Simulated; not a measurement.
## Simulated XPS, UPS and emission spectra of AlNi3

What would valence photoemission of AlNi3 look like, and what sets its shape?

Main program and level: unnamed code; DFT, PBE, plane-wave PAW, default files, scalar-relativistic, in the first sound run; inputs show where later runs differ.

## (1) The starting structure

The structure is cubic, space group Pm-3m (No. 221). Conventional cell: a = 3.523 Å, b = 3.523 Å, c = 3.523 Å, α = 90.00°, β = 90.00°, γ = 90.00°. Nearest to Ni lie 8 Ni at 2.49 Å and 4 Al at 2.49 Å. Al has 12 Ni at 2.49 Å nearest. Farther neighbours are not listed.

## (2) Self-consistent run, DOS and bands

The base run gives the projected DOS, from which the spectra are built. The DOS is taken on a denser mesh than the density.

File input.yaml:

```yaml
crystal:
  lattice:
    - [3.5230547267, 0.0, 0.0]
    - [0.0, 3.5230547267, 0.0]
    - [0.0, 0.0, 3.5230547267]
  atoms:
    - { symbol: Ni, position: [0.5, 0.5, 0.0], spin: 1.0 }
    - { symbol: Ni, position: [0.5, 0.0, 0.5], spin: 1.0 }
    - { symbol: Ni, position: [0.0, 0.5, 0.5], spin: 1.0 }
    - { symbol: Al, position: [0.0, 0.0, 0.0] }
magnetization:
  spin_polarized: true
kpoints:
  mp_grid: { grid: [10, 10, 10] }
  band_path:
    path:
      - [[0.0, 0.0, 0.0], [0.0, 0.5, 0.0], [0.5, 0.5, 0.0], [0.0, 0.0, 0.0], [0.5, 0.5, 0.5], [0.0, 0.5, 0.0]]
      - [[0.5, 0.5, 0.5], [0.5, 0.5, 0.0]]
    npoints: 15
scf:
  occupations: { method: fermi_dirac, width: 0.05 }
  n_extra_bands: 12
hamiltonian:
  xc: pbe
  pseudopotentials: { kind: paw }
output:
  forces: true
  stress: true
  dos:
    projected: true
    de: 0.05
    e_range: [-30, 12]
    nscf_kmesh: { grid: [18, 18, 18] }
  fatbands: true
  write_density: true
  write_potential: true
  elf: true
  volumetric_format: npy
```

Run with:

```
dft run input.yaml --threads 2 --pin off --max-ram 4096MiB --backend cpu --events-out ev --progress --plain --runs-dir out
```

Numbers of over 12 decimals in the logs are rounded to 6 here.

What it wrote:

```text
scf.n_extra_bands = 12 over 29 filled bands (N_el = 57.0): the run solves 41 bands
Engine: dft, x86_64-unknown-linux-gnu
Pseudopotentials: kind: paw
Pseudopotential: Ni, paw, valence charge 18, recommended cutoff 420 eV (normal), Ni.paw
Pseudopotential: Al, paw, valence charge 3, recommended cutoff 420 eV (normal), Al.paw
Functional definition: PBE
  parameter kappa = 0.804
  parameter beta = 0.066725
  exchange = pbe_x(kappa = kappa, mu = beta*pi^2/3)
  correlation = pbe_c(beta = beta)
Crystal: 4 atoms, lattice volume = 43.728 Å³
Basis set: ecut = 420 eV, 847 PW (Γ), exchange–correlation on 48×48×48 points (8 copies of the dense FFT grid, shifted against one another)
Bands: 41, of which v1, the nominal top of the filled ones, is band 29 counted from 1 (28 counted from 0)
Symmetry: 48 space group operations
Space group: Pm-3m (ITA 221), of the structure as read, at distance tolerance 3.5e-5 Å
Magnetic group: BNS 221.92 (UNI 1594), of the structure as read, at distance tolerance 3.5e-5 Å
k-points: 56 of 1000
Non-local potential: Ni, projectors of the file, l = 0: 3, l = 1: 2, l = 2: 3, l = 3: 1
Non-local potential: Al, projectors of the file, l = 0: 2, l = 1: 2, l = 2: 1
PAW form: soft (Blöchl's): semilocal exchange-correlation on the pseudo side does not see the compensation charge
PAW one-centre angular grid: Ni, 590 points (default); XC on 64 Gauss nodes
PAW one-centre angular grid: Al, 110 points (default); XC on 64 Gauss nodes
Initial density: superposition of atomic densities (chi_scale 0.1, normalization cell)
Starting moments: Σ|m| = 3 μB on 3 of 4 sites
Initial wavefunctions: pseudopotential atomic-orbital guess
Functional: x = pbe(κ = 0.804, μ = 0.219515), c = pbe(β = 0.066725)
SCF iter   1: F=—  HF=-18055.961707 eV  |F-HF|=—  |Δ(HF+E_count)|=         —  Δρ=1.18e-1 (↑1.18e-1 ↓4.09e-2)  dr2=2.79e0  dr2_m=2.00e0  M=0.998 μB ∫|m|=1.240 μB  β_m=0.30  ethr=3.10e-3  ⟨swp⟩=5.8  Hψ=18086  notcnv=0  defer=53
Mixer restart at iter 1: flushing history
preconditioner: auto → Kerker (q_TF=auto, 2.852 Å⁻¹)  [metal: Δε(μ)=0.009 eV  Ē_g=11.329 eV  σ=0.050 eV  W_gap=0.04  n_scr=18 (ndim 8)  ℏωp=32.3 eV  f_vac=0.000  D(μ)=3.00/eV (n_scr^D=26)]
spin=Collinear: Kerker preconditioning applied to the charge; magnetization (m = ρ↑ − ρ↓) channel mixes plain (no charge-response kernel on spin).
SCF iter   2: F=—  HF=-18055.097179 eV  |F-HF|=—  |Δ(HF+E_count)|=   8.65e-1  Δρ=6.71e-2 (↑3.75e-2 ↓6.71e-2)  dr2=4.36e-1  dr2_m=1.00e0  M=1.010 μB ∫|m|=1.205 μB  β_m=0.37  ethr=3.10e-3  ⟨swp⟩=2.0  Hψ=7529  notcnv=0  defer=543
SCF iter   3: F=—  HF=-18056.589381 eV  |F-HF|=—  |Δ(HF+E_count)|=    1.49e0  Δρ=5.05e-2 (↑2.38e-2 ↓5.05e-2)  dr2=4.17e-1  dr2_m=5.10e-1  M=0.931 μB ∫|m|=1.129 μB  β_m=0.43  ethr=7.65e-4  ⟨swp⟩=2.1  Hψ=7082  notcnv=0  defer=540
SCF iter   4: F=—  HF=-18058.109345 eV  |F-HF|=—  |Δ(HF+E_count)|=    1.52e0  Δρ=3.43e-2 (↑6.91e-3 ↓3.43e-2)  dr2=4.82e-1  dr2_m=1.32e-1  M=0.755 μB ∫|m|=0.955 μB  β_m=0.73  ethr=7.32e-4  ⟨swp⟩=2.9  Hψ=7422  notcnv=0  defer=567
SCF iter   5: F=—  HF=-18058.287418 eV  |F-HF|=—  |Δ(HF+E_count)|=   1.78e-1  Δρ=1.97e-2 (↑6.83e-3 ↓1.97e-2)  dr2=1.39e-1  dr2_m=2.05e-2  M=0.650 μB ∫|m|=0.819 μB  β_m=0.87  ethr=7.32e-4  ⟨swp⟩=3.0  Hψ=8340  notcnv=0  defer=576
SCF iter   6: F=—  HF=-18058.364367 eV  |F-HF|=—  |Δ(HF+E_count)|=   7.69e-2  Δρ=2.17e-3 (↑1.78e-3 ↓2.17e-3)  dr2=5.10e-3  dr2_m=4.63e-5  M=0.687 μB ∫|m|=0.864 μB  β_m=0.93  ethr=2.44e-4  ⟨swp⟩=2.3  Hψ=7466  notcnv=0  defer=607
SCF iter   7: F=—  HF=-18058.368014 eV  |F-HF|=—  |Δ(HF+E_count)|=   3.65e-3  Δρ=2.09e-3 (↑1.57e-3 ↓2.09e-3)  dr2=3.21e-3  dr2_m=3.17e-5  M=0.696 μB ∫|m|=0.877 μB  β_m=0.89  ethr=8.94e-6  ⟨swp⟩=2.3  Hψ=6490  notcnv=0  defer=607
SCF iter   8: F=—  HF=-18058.368037 eV  |F-HF|=—  |Δ(HF+E_count)|=   2.33e-5  Δρ=6.22e-4 (↑3.68e-4 ↓6.22e-4)  dr2=2.77e-4  dr2_m=7.15e-6  M=0.698 μB ∫|m|=0.880 μB  β_m=0.95  ethr=5.63e-6  ⟨swp⟩=2.3  Hψ=6144  notcnv=0  defer=607
SCF iter   9: F=—  HF=-18058.368038 eV  |F-HF|=—  |Δ(HF+E_count)|=   7.80e-7  Δρ=2.68e-5 (↑2.42e-5 ↓2.68e-5)  dr2=3.25e-7  dr2_m=1.17e-7  M=0.698 μB ∫|m|=0.880 μB  β_m=0.97  ethr=4.86e-7  ⟨swp⟩=2.0  Hψ=5851  notcnv=0  defer=607
SCF iter  10: F=—  HF=-18058.368055 eV  |F-HF|=—  |Δ(HF+E_count)|=   1.71e-5  Δρ=2.84e-5 (↑1.54e-5 ↓2.84e-5)  dr2=5.54e-7  dr2_m=1.85e-8  M=0.698 μB ∫|m|=0.880 μB  β_m=0.97  ethr=5.71e-10  ⟨swp⟩=2.0  Hψ=7827  notcnv=0  defer=607
SCF iter  11: F=—  HF=-18058.368055 eV  |F-HF|=—  |Δ(HF+E_count)|=   1.51e-8  Δρ=1.23e-5 (↑6.24e-6 ↓1.23e-5)  dr2=9.78e-8  dr2_m=4.06e-9  M=0.698 μB ∫|m|=0.880 μB  β_m=0.99  ethr=5.71e-10  ⟨swp⟩=1.3  Hψ=4714  notcnv=0  defer=607
SCF iter  12: F=-18058.368055 eV  HF=-18058.368055 eV  |F-HF|=1.04e-8  |Δ(HF+E_count)|=   7.21e-9  Δρ=3.69e-6 (↑2.66e-6 ↓3.69e-6)  dr2=1.19e-8  dr2_m=1.14e-10  M=0.698 μB ∫|m|=0.880 μB  ethr=1.72e-10  ⟨swp⟩=11.3  Hψ=31379  notcnv=0
SCF 1 converged in 12 iterations: F = -18058.368055 eV  dr2 = 1.19e-8
  greatest PAW one-centre occupation: 1.001 electrons in one spin orbital (limit 2), on the Ni atom at site 0 (counted from 0), in its partial waves of l = 1
NSCF: frozen V_eff on 92 k-points
NSCF: frozen V_eff on 220 k-points
SCF converged after 12 iterations
Magnetization: 0.6983 μB (28.8491 up, 28.1509 down)
Absolute magnetization: 0.8810 μB (∫|ρ↑−ρ↓|, with the PAW one-centre terms)
Spin contamination: 0.0114 ħ² per cell (⟨S²⟩ above its minimum at these occupations)
Per-site moments (μB) at R_I (Å): [(0.259561, 1.027610), (0.259561, 1.027610), (0.259561, 1.027610), (-0.016252, 1.027610)]
Free energy (F): -18058.368055 eV
Harris-Foulkes:  -18058.368055 eV  (|F-HF|=1.04e-8)
Internal energy: -18058.340696 eV  (E = F + TS)
E sigma→0 (E₀):  -18058.354375 eV
Entropy (-TS):   -0.027359 eV (-6.840 meV/atom)
Fermi energy:    16.475249 eV
--- Per-component energies (eV) ---
  E_band       = -901.220293
  E_kinetic    = 879.168670
  E_local      = -11867.507721  (includes V_loc(G=0)·N_el)
  E_nonlocal   = 1916.788094
  E_hartree    = 5057.421211
  E_xc         = -297.756646
  E_vxc        = -361.824403  (∫ρ·V_xc dr)
  E_paw        = -5358.276470  (= ΣΔE_a)
  E_vpaw       = -1582.704629  (= ΣTr[D̂ρ^β])
  E_aug_tail   = 0.001709  (compensation charges beyond the density's cutoff)
  E_ewald      = -8388.179542
  E_smearing   = -0.027359  (= −TS)
  E_closure    = 0.000000  (closes the sum)
  Σ components = -18058.368055   (vs F -18058.368055, Δ=0.00e0)
--- Forces (eV/Å), atoms counted from 1 ---
  atom   1  Ni     0.00000000    -0.00000000     0.00000000
  atom   2  Ni    -0.00000000    -0.00000000     0.00000000
  atom   3  Ni     0.00000000    -0.00000000     0.00000000
  atom   4  Al    -0.00000000    -0.00000000     0.00000000
  max |Σ_I F_I| component: 4.96e-29 eV/Å
--- Stress (GPa, compression-positive) ---
        7.320464       0.000000       0.000000
        0.000000       7.320464       0.000000
        0.000000       0.000000       7.320464
  P = ⅓ Tr σ = 7.3205 GPa (73.205 kbar)
--- Band table (eV; the first three rows and the last of 112) ---
  k-point 0 ↑: bands = [... 25 lower, 16.4068, 16.4068, 16.4068, 17.2998, 17.2998, 17.2998, 23.1581, 23.1581, ... 8 higher]
  k-point 1 ↑: bands = [... 25 lower, 16.1160, 16.1706, 16.4069, 16.8147, 17.7517, 17.7517, 23.1458, 23.5122, ... 8 higher]
  k-point 2 ↑: bands = [... 25 lower, 15.8936, 16.0231, 16.0420, 16.4072, 18.6048, 18.6048, 23.1097, 23.7696, ... 8 higher]
  k-point 55 ↓: bands = [... 25 lower, 15.5535, 15.5535, 16.1530, 16.5982, 16.5982, 16.5982, 20.1538, 20.8080, ... 8 higher]
```

Run time: 11 s. Hardware: 2 threads of AMD EPYC 9R45, shared host; peak memory 0.62 GiB; 22 s of CPU time.

In the SCF lines HF is the Harris–Foulkes energy and dr2 the Hartree energy of the density residual, in eV; the loop may stop once dr2 is under the threshold and the program's other checks hold. Hψ counts applications of the Hamiltonian.

This step gave:

```
free energy                                    : -18058.3681 eV
energy at zero smearing                        : -18058.3544 eV
smearing term TS                               : 0.02736 eV
Fermi energy                                   : 16.48 eV
magnetization                                  : 0.6983 μB
absolute magnetization                         : 0.8810 μB
site moments                                   : 0.2596, 0.2596, 0.2596, -0.01625 μB
symmetry operations                            : 48
pressure                                       : 7.320 GPa
zero of energy                                 : Fermi level
share of occupied states in no projected shell : 0.0173 of the occupied states in the window
DOS at the Fermi level                         : 3.237 states/eV/cell
```

The electronic bands at the labelled points (eV, zero at the Fermi level; # counts the bands kept):

```
          point  up #14  up #17  up #18  up #19  down #13  down #14  down #15  down #17
              Γ   -0.07    0.82    0.82    0.82      0.02      0.37      0.37      0.79
0.47 of the way   -0.62   -0.07    2.46    2.46     -0.51     -0.51     -0.42      0.37
              X   -1.22   -0.07    5.63    5.63     -0.96     -0.96     -0.85      0.37
0.47 of the way   -1.09   -0.50    2.53    2.69     -0.88     -0.88     -0.54     -0.08
              M   -1.25   -0.60    0.88    0.88     -1.18     -1.15     -0.81     -0.47
0.47 of the way   -0.82   -0.09    0.98    4.10     -0.89     -0.63     -0.57      0.03
              Γ   -0.07    0.82    0.82    0.82      0.02      0.37      0.37      0.79
0.47 of the way   -0.92    0.57    1.35    1.35     -0.87     -0.73     -0.73      0.63
              R   -1.10   -0.25   -0.25   -0.25     -1.21     -0.92     -0.92      0.12
0.47 of the way   -1.04   -0.34    1.47    1.81     -0.88     -0.79     -0.70      0.04
              X   -1.22   -0.07    5.63    5.63     -0.96     -0.96     -0.85      0.37
      jump to R   -1.10   -0.25   -0.25   -0.25     -1.21     -0.92     -0.92      0.12
0.47 of the way   -1.05   -0.50    0.41    0.41     -0.95     -0.87     -0.76     -0.12
              M   -1.25   -0.60    0.88    0.88     -1.18     -1.15     -0.81     -0.47
```

Of the projections kept (Ni s, Ni d, Al s, Al p, not projected), the largest for each band there; the rest of the weight can lie on other orbitals:

```
point     up #14     up #17              up #18              up #19   down #13   down #14   down #15   down #17
    Γ  Ni d 1.00  Al p 0.89           Al p 0.89           Al p 0.89  Ni d 1.00  Ni d 1.00  Ni d 1.00  Al p 0.89
    X  Ni d 0.95  Ni d 1.00  not projected 0.96  not projected 0.96  Ni d 0.99  Ni d 0.99  Ni d 0.98  Ni d 1.00
    M  Ni d 0.73  Ni d 0.71           Ni d 0.73           Ni d 0.73  Ni d 1.00  Ni d 0.75  Ni d 1.00  Ni d 0.72
    Γ  Ni d 1.00  Al p 0.89           Al p 0.89           Al p 0.89  Ni d 1.00  Ni d 1.00  Ni d 1.00  Al p 0.89
    R  Ni d 1.00  Ni d 1.00           Ni d 1.00           Ni d 1.00  Ni d 0.98  Ni d 0.99  Ni d 0.99  Ni d 1.00
    X  Ni d 0.95  Ni d 1.00  not projected 0.96  not projected 0.96  Ni d 0.99  Ni d 0.99  Ni d 0.98  Ni d 1.00
```

The DOS has structure finer than the step of the table below, so its rows give means over 1 eV, whole bins alone (the curve runs from -11.7 to 12.0 eV). Peaks (eV: height): total -3.2: 9.16, -2.7: 8.08, -2.2: 8.98, -1.0: 13.3; Ni 3d -3.2: 7.68, -2.7: 7.12, -2.2: 8.36, -1.2: 12.8; Al 3p -4.8: 0.488, -3.0: 0.787, -2.6: 0.612, 1.4: 0.637; Ni 4s -3.3: 0.784, 4.8: 0.539, 6.9: 0.408, 7.7: 0.457; Al 3s -5.8: 0.352, -4.4: 0.217, -0.4: 0.271, 4.4: 0.199.

* holds the states left over by the projection beside any projected weight of its own. The DOS by E, zero at the Fermi level; means over each step; values in states/eV/cell:

```
E (eV)  total    Ni 3d    Al 3p   Ni 4s   Al 3s   Ni 4p*
   -11      0        0        0       0       0        0
   -10  0.120  0.00100  0.00863  0.0793  0.0308   3.5e-4
    -9  0.340  0.00539   0.0532   0.186  0.0928  0.00230
    -8  0.542   0.0215    0.104   0.235   0.176  0.00618
    -7  0.632   0.0637    0.140   0.193   0.227  0.00957
    -6  0.864    0.199    0.232   0.205   0.216   0.0118
    -5   1.40    0.511    0.418   0.326   0.129   0.0199
    -4   2.57     1.76    0.361   0.310  0.0983   0.0367
    -3   7.24     6.22    0.572   0.290  0.0183    0.142
    -2   6.56     6.03    0.241  0.0977  0.0127    0.175
    -1   10.1     9.56    0.123   0.192  0.0501    0.136
     0   3.76     3.24    0.125   0.115   0.158    0.124
     1   1.37    0.772    0.406   0.101  0.0305   0.0590
     2   1.27    0.482    0.481   0.137  0.0531    0.114
     3  0.800    0.197    0.347  0.0913  0.0322    0.133
     4  0.795    0.161    0.217   0.174   0.121    0.122
     5   1.37    0.212    0.295   0.466   0.141    0.257
     6   1.11    0.116    0.245   0.284  0.0521    0.410
     7   1.23   0.0954    0.175   0.301  0.0531    0.605
     8   1.52   0.0808    0.176   0.349   0.135    0.779
     9   1.33   0.0559    0.201   0.264  0.0677    0.736
    10   1.53   0.0519    0.255   0.296  0.0330    0.892
    11   1.44   0.0336    0.165   0.231  0.0163    0.991
```

Sums over each group's atoms; a table of it gives point samples, which can step over narrow peaks. Table of DOS of the group by E, zero at the Fermi level; values in states/eV:

```
E (eV)  Ni1: Ni 3d  Al4: Al 3p  Ni1: Ni 4s  Al4: Al 3s
   -10      1.0e-3     0.00604      0.0907      0.0334
    -8      0.0196       0.104       0.231       0.167
    -6       0.280       0.238       0.203       0.295
    -4        1.72       0.402       0.287      0.0840
    -2        6.61       0.198      0.0898     0.00884
     0        2.83       0.106       0.110       0.156
     2       0.454       0.478       0.136      0.0541
     4       0.149       0.210       0.110       0.131
     6       0.112       0.240       0.279      0.0496
     8      0.0789       0.172       0.346       0.136
    10      0.0519       0.259       0.299      0.0335
```

This run's widths, added to any smearing of the DOS itself: Gaussian 0.35 eV, Lorentzian 0.2 eV plus 0.03 an eV of depth. The intensity by binding energy, zero at the Fermi level; values in % of the maximum within 13 eV:

```
binding energy (eV)  21.2 eV  100 eV  1486.7 eV  5950 eV
               -1.0     2.05    2.00       2.05     2.48
               -0.5     4.33    4.21       4.32     5.21
                0.0     24.2    23.2       24.0     30.6
                0.5     69.2    67.6       68.8     78.4
                1.0     99.5    99.5       99.5     99.4
                1.5     66.3    66.1       65.9     63.9
                2.0     64.4    63.9       63.8     61.7
                2.5     61.7    61.1       61.3     63.5
                3.0     60.0    59.3       60.2     71.2
                3.5     40.3    39.3       41.7     69.8
                4.0     21.8    20.4       22.9     50.7
                4.5     15.2    13.2       16.4     50.4
                5.0     9.08    7.25       10.4     44.0
                5.5     5.71    4.09       6.69     34.1
                6.0     5.90    3.55       6.51     34.8
                6.5     4.70    2.40       5.27     32.4
                7.0     3.91    1.68       4.51     31.2
                7.5     3.53    1.32       4.33     33.5
                8.0     2.82   0.998       3.71     30.7
                8.5     2.17   0.755       3.04     26.4
                9.0     1.68   0.584       2.49     22.3
                9.5     1.24   0.446       1.92     17.4
               10.0    0.773   0.319       1.18     10.3
               10.5    0.388   0.220      0.525     3.73
               11.0    0.259   0.177      0.317     1.77
               11.5        -   0.152      0.241     1.15
```

Maxima picked by a test of local sharpness, so broad peaks and shoulders can be missing; peaks within 0.45 eV of a curve's cut are left out. Valence peaks, by row:

```
photon energy (eV)  binding energy (eV)  height (% of the maximum within 13 eV)  main shell  its share (%)
              21.2                  2.1                                   64.93       Ni 3d          97.23
              21.2                    1                                     100       Ni 3d           98.2
               100                  2.1                                   64.41       Ni 3d          99.54
               100                    1                                     100       Ni 3d          99.73
              1487                  2.1                                   64.33       Ni 3d          97.62
              1487                    1                                     100       Ni 3d          97.69
              5950                 7.55                                    33.6       Ni 4s          66.28
              5950                    6                                   34.88       Ni 4s          59.86
              5950                 4.35                                   50.87       Ni 4s          62.63
              5950                 3.25                                   80.39       Ni 3d           51.4
              5950                 0.95                                     100       Ni 3d          75.35
```

(Continued in part 2 of 6.)

[Logs are printed without paths, hosts, clocks, repeated set-up lines and the standing remarks that a program may print on its own settings, such as how far it seeks lower states.]

[Hosts, paths, dates, database ids (printed as entryN), source tags and the programs' standing remarks are cut or masked in the printed files.]

[Maps of the electrostatic potential energy from the program leave out the sawtooth potential of an applied field or a dipole correction, so their vacuum need not be flat; work functions include it.]

[Peak lists hold at most the 14 tallest peaks of each spectrum; further lines can be left out.]
